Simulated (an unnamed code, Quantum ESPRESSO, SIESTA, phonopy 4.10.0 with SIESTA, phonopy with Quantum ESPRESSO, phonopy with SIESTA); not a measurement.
# SrLi3 (Pm-3m): what a setting does to phonons from forces, part 3 of 3

Which setting is enough for the force constants of SrLi3 (Pm-3m)?

Quantum ESPRESSO 7.5; DFT LDA, scalar-relativistic, plane waves, JTH PAW pseudopotentials (first level; the others are named where they enter).

So far, highest optical zone-centre mode (no LO-TO term) (cm⁻¹): step 5 (force constants by phonopy, Quantum ESPRESSO LDA (own cell)) 261; step 7 (force constants by phonopy, smearing 0.1 eV) 282; step 10 (from forces to phonons, smearing 0.02 eV) 283; step 13 (from forces to phonons, smearing 0.05 eV) 282; step 16 (force constants by phonopy, smearing 0.2 eV) 281.

The structure was built from a prototype and need not be the compound's stable phase.

## 18. Displaced cells, smearing 0.4 eV

Level of this step: DFT LDA, numerical atomic orbitals (DZP), PseudoDojo norm-conserving pseudopotentials converted to PSML (SIESTA).

File forces.py:

```python
import os
import numpy as np
from ase.io import read, write
from ase.units import Rydberg
from ase.calculators.siesta import Siesta
from ase.calculators.siesta.parameters import Species
from glob import glob

def calculator(label):
    return Siesta(label='siesta', directory=label, command='mpirun -n 4 siesta < PREFIX.fdf > PREFIX.out', xc='PW92', basis_set='DZP',
                  energy_shift=0.01 * Rydberg, mesh_cutoff=800 * Rydberg, spin='non-polarized', pseudo_path=os.path.abspath('pseudo'), symlink_pseudos=True,
                  species=[Species(symbol=e, basis_set='DZP', pseudopotential=e + '.psml') for e in ['Sr', 'Li']],
                  fdf_arguments={'kgrid.MonkhorstPack': ['10 0 0 0.0', '0 10 0 0.0', '0 0 10 0.0'], 'SCF.DM.Tolerance': 1e-6, 'MaxSCFIterations': 200, 'SCF.MustConverge': True,
                                 'ElectronicTemperature': '0.4 eV', 'SCF.Mixer.Weight': 0.2, 'SCF.Mixer.History': 8, 'Diag.ParallelOverK': True, 'PAO.Polarization.NonPerturbative': True,
                                 'Grid.CellSampling': ['0.5 0.5 0.0', '0.5 0.0 0.5', '0.0 0.5 0.5']})

forces = []
for name in sorted(glob('POSCAR-*')):
    atoms = read(name, format='vasp')
    atoms.calc = calculator(name.replace('POSCAR', 'disp'))
    forces.append(atoms.get_forces())
    print(name, 'energy', round(atoms.get_potential_energy(), 6), 'eV  largest force', round(float(abs(forces[-1]).max()), 5), 'eV/A', flush=True)
np.save('forces.npy', np.array(forces))
```

File POSCAR:

```
Sr Li
 1.0000000000000000
     4.8832733999999993    0.0000000000000000    0.0000000000000000
     0.0000000000000000    4.8832733999999993    0.0000000000000000
     0.0000000000000000    0.0000000000000000    4.8832733999999993
 Sr  Li 
   1   3
Direct
  0.0000000000000000  0.0000000000000000  0.0000000000000000
  0.0000000000000000  0.4999999999999999  0.4999999999999999
  0.4999999999999999  0.0000000000000000  0.4999999999999999
  0.4999999999999999  0.4999999999999999  0.0000000000000000
```

File displace.py:

```python
import phonopy
from phonopy.interface.calculator import read_crystal_structure, write_supercells_with_displacements

cell, info = read_crystal_structure('POSCAR', interface_mode='vasp')
ph = phonopy.Phonopy(cell, supercell_matrix=[1, 1, 1], primitive_matrix='P')
ph.generate_displacements(distance=0.02)
write_supercells_with_displacements('vasp', ph.supercell, ph.supercells_with_displacements)
ph.save('phonopy_disp.yaml')
print(len(ph.supercells_with_displacements), 'displaced supercells of', len(ph.supercell), 'atoms')
```

Started as:

```console
> python displace.py
> python forces.py
```

Output:

```text
POSCAR-001 energy -1510.464376 eV  largest force 0.0528 eV/A
POSCAR-002 energy -1510.464712 eV  largest force 0.02526 eV/A
```

The largest force components lie between 0.025 and 0.053 eV/Å.

## 19. From forces to phonons, smearing 0.4 eV

File phonons.py:

```python
import numpy as np
import phonopy

ph = phonopy.load('phonopy_disp.yaml', produce_fc=False, is_nac=False)
f = np.load('forces.npy')
ph.forces = f - f.mean(axis=1, keepdims=True)
ph.produce_force_constants()
ph.symmetrize_force_constants()
ph.run_qpoints([[0, 0, 0]])
print('THz', np.round(ph.qpoints.frequencies[0], 3))
ph.set_irreps([0, 0, 0], degeneracy_tolerance=0.05)
ph.show_irreps()
```

Started as:

```console
> python phonons.py
```

Output:

```text
THz [-0.    -0.     0.     1.55   1.55   1.55   8.022  8.022  8.022  8.35
  8.35   8.35 ]

-------------------------------
  Irreducible representations
-------------------------------
q-point: [0. 0. 0.]
Point group: m-3m
Point group at q-point: m-3m

Original rotation matrices:

     1         2         3         4         5         6
 --------  --------  --------  --------  --------  --------
  1  0  0  -1  0  0   0 -1  0   0  1  0  -1  0  0   1  0  0
  0  1  0   0 -1  0   1  0  0  -1  0  0   0 -1  0   0  1  0
  0  0  1   0  0 -1   0  0  1   0  0 -1   0  0  1   0  0 -1

     7         8         9        10        11        12
 --------  --------  --------  --------  --------  --------
[...]
13        14        15        16        17        18
 --------  --------  --------  --------  --------  --------
[...]
37        38        39        40        41        42
[...]
43        44        45        46        47        48
[...]
Transformation matrix:

 1.000  0.000  0.000
 0.000  1.000  0.000
 0.000  0.000  1.000

[...]
C4^2       sgh       C2        sgd       C3        S6
[...]
C2        sgd       C3        S6        C4        S4
[...]
C3        S6        C2        sgd       C3        S6
[...]
C4        S4        C3        S6        C4        S4
[...]
C3        S6        C2        sgd       C3        S6
 --------  --------  --------  --------  --------  --------
[...]
C2        sgd       C3        S6        C4        S4
 --------  --------  --------  --------  --------  --------
[...]
0  0 -1   0  0  1   0  0 -1   0  0  1   0  0 -1   0  0  1
  0 -1  0   0  1  0  -1  0  0   1  0  0   0  1  0   0 -1  0

Character table:

  1 (  -0.000): T1u
    ( 3,   0.0) ( 3, 180.0) ( 1,   0.0) ( 1, 180.0) ( 1, 180.0) ( 1,   0.0)
    ( 1,   0.0) ( 1, 180.0) ( 1, 180.0) ( 1,   0.0) ( 1, 180.0) ( 1,   0.0)
    ( 1, 180.0) ( 1,   0.0) ( 1, 180.0) ( 1,   0.0) ( 0,   0.0) ( 0,   0.0)
[...]
4 (   1.550): T1u
[...]
7 (   8.022): T1u
[...]
10 (   8.350): T2u
[...]
( 0,   0.0) ( 0,   0.0) ( 1,   0.0) ( 1, 180.0) ( 0,   0.0) ( 0,   0.0)
    ( 1,   0.0) ( 1, 180.0) ( 0,   0.0) ( 0,   0.0) ( 1, 180.0) ( 1,   0.0)
```

The highest optical mode goes from 261 cm⁻¹ in the first run to 279 cm⁻¹ in the same cell.

## 20. The two compared: Quantum ESPRESSO LDA JTH PAW 50 (own cell) and SIESTA LDA DZP, width 0.4 eV

Worked out from the results:

```yaml
root_mean_square_difference: 19.49 cm⁻¹
largest_difference: 24.6 cm⁻¹
```

Optical modes, paired by symmetry label. Frequencies side by side, by row:

| q (reciprocal lattice) | mode | Quantum ESPRESSO LDA JTH PAW 50 (own cell) (cm⁻¹) | SIESTA LDA DZP, width 0.4 eV (cm⁻¹) |
| --- | --- | --- | --- |
| 0 0 0 | 4 | 36.58 | 51.69 |
| 0 0 0 | 5 | 36.58 | 51.69 |
| 0 0 0 | 6 | 36.58 | 51.69 |
| 0 0 0 | 7 | 243 | 267.6 |
| 0 0 0 | 8 | 243 | 267.6 |
| 0 0 0 | 9 | 243 | 267.6 |
| 0 0 0 | 10 | 261 | 278.5 |
| 0 0 0 | 11 | 261 | 278.5 |
| 0 0 0 | 12 | 261 | 278.5 |

The largest difference on the solved modes is 24.6 cm⁻¹, 9.4 % of the first level's highest frequency, on a mode that goes from 243 to 268 cm⁻¹.

## 21. The ladder

Results are set side by side.

Optical modes at the zone centre, no LO-TO term. Levels:

| level | volume (Å³/atom) | highest (cm⁻¹) | median (cm⁻¹) | lowest optical (cm⁻¹) | imaginary modes |
| --- | --- | --- | --- | --- | --- |
| Quantum ESPRESSO LDA JTH PAW 50 (own cell) | 29.11 | 261 | 243 | 36.6 | 0 |
| SIESTA LDA DZP, width 0.1 eV | 29.11 | 282.1 | 270.7 | 45.6 | 0 |
| SIESTA LDA DZP, width 0.02 eV | 29.11 | 282.6 | 271.7 | 45.9 | 0 |
| SIESTA LDA DZP, width 0.05 eV | 29.11 | 282.4 | 271.3 | 45.4 | 0 |
| SIESTA LDA DZP, width 0.2 eV | 29.11 | 281.2 | 270 | 48.2 | 0 |
| SIESTA LDA DZP, width 0.4 eV | 29.11 | 278.5 | 267.6 | 51.7 | 0 |

The highest mode spans 261.0 to 282.6 cm⁻¹ over the rows.

## 22. Results

| Property | Result |
| --- | --- |
| space group after relaxation | Pm-3m |
| highest and lowest optical mode, Quantum ESPRESSO LDA JTH PAW 50 (own cell) | 261 and 37 cm⁻¹ |
| highest and lowest optical mode, SIESTA LDA DZP, width 0.1 eV | 282 and 46 cm⁻¹ |
| highest and lowest optical mode, SIESTA LDA DZP, width 0.02 eV | 283 and 46 cm⁻¹ |
| highest and lowest optical mode, SIESTA LDA DZP, width 0.05 eV | 282 and 45 cm⁻¹ |
| highest and lowest optical mode, SIESTA LDA DZP, width 0.2 eV | 281 and 48 cm⁻¹ |
| highest and lowest optical mode, SIESTA LDA DZP, width 0.4 eV | 278 and 52 cm⁻¹ |
| highest optical zone-centre mode (no LO-TO term) (first level) | 261.0 cm⁻¹ |

What this shows: Beside width 0.1 eV, width 0.02 eV, width 0.05 eV and width 0.2 eV hold all modes within the tolerance of 3 cm⁻¹, while width 0.4 eV moves one by 6.1 cm⁻¹. Against the plane-wave reference width 0.1 eV misses by 8.0 % of its highest frequency (root mean square), an offset that the series doesn't resolve (program, basis, potentials). With Quantum ESPRESSO LDA the optical modes of SrLi3 at the zone centre run from 37 to 261 cm⁻¹, so it is stable at Γ. No row of the table has an imaginary mode at the zone centre; other wavevectors were not solved. All members share one cell. These are harmonic frequencies at zero temperature: anharmonic shifts and linewidths and thermal expansion are left out. In a metal the frequencies hang on the k mesh and the smearing, most of all near Kohn anomalies. The runs are without spin polarisation, although the cell has an odd electron count or an open d or f shell, so a magnetic state was not tested. The unnamed code's run uses PAW files made for PBE under another functional. The structure is a hypothetical one, built on a prototype.

[Host names and launcher messages were left out of these logs when they were recorded.]

[Logs are printed without paths, hosts, clocks, repeated set-up lines and the standing remarks that a program may print on its own settings, such as how far it seeks lower states.]

[Hosts, paths, dates, database ids (printed as entryN), source tags and the programs' standing remarks are cut or masked in the printed files.]
